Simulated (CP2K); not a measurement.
# NEXAFS of tetramethylammonium from linear-response TDDFT, part 3 of 3

Wanted: line positions and strengths at the N K edge of tetramethylammonium.

CP2K 2026.2; core excitations of tetramethylammonium by linear-response TDDFT with core-valence separation.

So far. Step 8 (Full TDDFT, N K edge): Against PBEh(45%) in aug-cc-pVDZ, the leading lines stay where they were. Step 9 (Scalar relativity, N K edge): Against PBEh(45%) in aug-cc-pVDZ, the leading line moves by +0.48 eV, to 402.99 eV.

### 10. Another input, N K edge

Level of this step: core excitations by linear-response TDDFT with core-valence separation, all-electron GAPW, PBEh(45%) (CP2K).

In this try the input is made faulty on purpose, to show what that does.

Input file run.inp:

```
&GLOBAL
  PROJECT mol
  RUN_TYPE ENERGY
  PRINT_LEVEL LOW
  PREFERRED_DIAG_LIBRARY SCALAPACK
&END GLOBAL
&FORCE_EVAL
  &DFT
    BASIS_SET_FILE_NAME EMSL_BASIS_SETS
    POTENTIAL_FILE_NAME POTENTIAL
    AUTO_BASIS RI_XAS MEDIUM
    CHARGE 1
    &MGRID
      CUTOFF 300
      REL_CUTOFF 50
      NGRIDS 5
    &END MGRID
    &QS
      METHOD GAPW
    &END QS
    &POISSON
      PERIODIC NONE
      PSOLVER WAVELET
    &END POISSON
    &SCF
      SCF_GUESS ATOMIC
      EPS_SCF 1.0E-07
      MAX_SCF 3
    &END SCF
    &XC
      &XC_FUNCTIONAL
        &HYB_GGA_XC_PBEH
          _BETA 0.45
        &END HYB_GGA_XC_PBEH
      &END XC_FUNCTIONAL
      &HF
        FRACTION 0.45
        &MEMORY
          MAX_MEMORY 6000
        &END MEMORY
      &END HF
    &END XC
    &XAS_TDP
      &DONOR_STATES
        DEFINE_EXCITED BY_INDEX
        ATOM_LIST 2
        STATE_TYPES 1s
        N_SEARCH 5
        LOCALIZE
      &END DONOR_STATES
      TAMM_DANCOFF T
      N_EXCITED 30
      GRID N 150 200
      &KERNEL
        RI_REGION 3
        &XC_FUNCTIONAL
          &HYB_GGA_XC_PBEH
            _BETA 0.45
          &END HYB_GGA_XC_PBEH
        &END XC_FUNCTIONAL
        &EXACT_EXCHANGE
          FRACTION 0.45
        &END EXACT_EXCHANGE
      &END KERNEL
    &END XAS_TDP
    &LOCALIZE
    &END LOCALIZE
  &END DFT
  &SUBSYS
    &CELL
      ABC 13 13 13
      PERIODIC NONE
    &END CELL
    &TOPOLOGY
      &CENTER_COORDINATES
      &END CENTER_COORDINATES
    &END TOPOLOGY
    &COORD
      C    -0.259993   -0.639581   -1.342211
      N    -0.002764   -0.002699   -0.000991
      C     0.067412    1.496443   -0.162314
      C    -1.117595   -0.354611    0.950782
      C     1.308201   -0.504272    0.552680
      H    -1.210726   -0.265214   -1.734945
      H    -0.305632   -1.725835   -1.214417
      H     0.557702   -0.374990   -2.020683
      H     0.255875    1.949348    0.816750
      H    -0.885813    1.855057   -0.563940
      H     0.882077    1.741673   -0.851452
      H    -2.062052    0.017251    0.540441
      H    -1.157122   -1.442933    1.061660
      H    -0.917397    0.115839    1.918967
      H     1.251358   -1.591551    0.667383
      H     2.111576   -0.240825   -0.142960
      H     1.484892   -0.033102    1.525249
    &END COORD
    &KIND C
      BASIS_SET aug-cc-pVDZ
      POTENTIAL ALL
    &END KIND
    &KIND N
      BASIS_SET aug-cc-pVDZ
      POTENTIAL ALL
    &END KIND
    &KIND H
      BASIS_SET aug-cc-pVDZ
      POTENTIAL ALL
    &END KIND
  &END SUBSYS
&END FORCE_EVAL
```

Run with:

```
> OMP_NUM_THREADS=2 cp2k.psmp -i run.inp -o run.out
```

Numbers of over 12 decimals in the logs are rounded to 6 here.

Log:

```text
[banner, memory and clock lines left out]
 [... set-up lines ...]
 [... banner ...]
 TOTAL NUMBERS AND MAXIMUM NUMBERS
  Total number of            - Atomic kinds:                                   3
                             - Atoms:                                         17
                             - Shell sets:                                   100
                             - Shells:                                       105
                             - Primitive Cartesian functions:                169
                             - Cartesian basis functions:                    233
                             - Spherical basis functions:                    223
  Maximum angular momentum of the orbital basis functions:                     2
 SCF PARAMETERS         Density guess:                                    ATOMIC
                        max_scf:                                               3
                        max_scf_history:                                       0
                        max_diis:                                              4
                        eps_scf:                                        1.00E-07
                        eps_scf_history:                                0.00E+00
                        eps_diis:                                       1.00E-01
                        eps_eigval:                                     1.00E-05
                        level_shift [a.u.]:                             0.000000
                        Mixing method:                           DIRECT_P_MIXING
                        No outer SCF
 Extrapolation method: initial_guess
 Number of electrons:                                                         42
 Number of occupied orbitals:                                                 21
 Number of molecular orbitals:                                                21
 Number of orbital functions:                                                223
 Number of independent orbital functions:                                    223
 SCF WAVEFUNCTION OPTIMIZATION
  Step     Update method      Time    Convergence         Total energy    Change
     1 P_Mix/Diag. 0.40E+00   21.4     4.90833037      -212.1792290269 -2.12E+02
     2 P_Mix/Diag. 0.40E+00    4.0     2.96026385      -212.6765802535 -4.97E-01
     3 P_Mix/Diag. 0.40E+00    4.0     1.93522846      -213.1003208214 -4.24E-01
  Leaving inner SCF loop after reaching     3 steps.
  Electronic density on regular grids:        -32.7076369560        9.2923630440
  Core density on regular grids:               43.0000000000       -0.0000000000
  Hard and soft densities (Lebedev):         -250.1273915425     -240.8350283212
  Total Rho_soft + Rho1_hard - Rho1_soft      -42.0000001773
  Total charge density (r-space):               0.9999998227
  Total Rho_soft + Rho0_soft (g-space):         0.9999997448
  Overlap energy of the core charge distribution:               9.30828e-06
  Self energy of the core charge distribution:               -181.176251
  Core Hamiltonian energy:                                    -31.553015
  Hartree energy:                                              71.964422
  Exchange-correlation energy:                                 -8.058429
  Hartree-Fock Exchange energy:                               -13.764286
  GAPW| Exc from hard and soft atomic rho1:                   -10.158134
  GAPW| local Eh = 1 center integrals:                        -40.354637
  Total energy:                                              -213.100321
 *******************************************************************************
 *   ___                                                                       *
 *  /   \                                                                      *
 * [ABORT]                                                                     *
 *  \___/     SCF run NOT converged. To continue the calculation regardless,   *
 *    |             please set the keyword IGNORE_CONVERGENCE_FAILURE.         *
 *  O/|                                                                        *
 * /| |                                                                        *
 * / \                                                            qs_scf.F:702 *
 *******************************************************************************
```

Run time: 32 s. Hardware: 2 threads of Arm Neoverse V2, shared host; peak memory 2.3 GiB.

The run stopped without converging, so none of its numbers is a property of the system.

The fault put into the input: the SCF is cut at three steps.

### 11. The N K edge level by level

| level | exact exchange (%) | N2 (eV) |
| --- | --- | --- |
| PBE0 | 25 | 395.67 |
| PBEh(45%) | 45 | 402.51 |
| PBE0 + GW2X | 25 | 408.30 |
| PBEh(45%) + GW2X | 45 | 406.70 |

Leading lines.

### 12. Results

* N 1s ionisation energy, PBEh(45%) + GW2X: N2 413.20 eV
* N K edge, leading lines, PBEh(45%) + GW2X: N2 406.70 eV

In words: ZORA raises the N K line by 0.48 eV in this basis. With GW2X the ionisation energy of N2 follows the functional less (412.97 and 413.20 eV) than the term value does (4.67 and 6.50 eV). At the N K edge the leading line of N2 moves from 395.7 eV (PBE0) to 402.5 eV (PBEh(45%)); with GW2X it lies at 408.3 eV (PBE0) and 406.7 eV (PBEh(45%)). Lines are vertical, at one geometry, with no vibrational structure. GW2X ionisation energies and lines can be off by 1 to 2 eV either way, and a good line position may hide errors that cancel. These values hold no scalar relativity, about 0.2 eV for N 1s. Rydberg lines, and the discretised continuum above threshold, depend on the basis and the box. The ion (charge +1) is isolated, with no counter-ion or solvent.

[Banner, clock and machine lines of the logs are left out without a mark of their own.]

[Logs are printed without paths, hosts, clocks, repeated set-up lines and the standing remarks that a program may print on its own settings, such as how far it seeks lower states.]

[Hosts, paths, dates, database ids (printed as entryN), source tags and the programs' standing remarks are cut or masked in the printed files.]
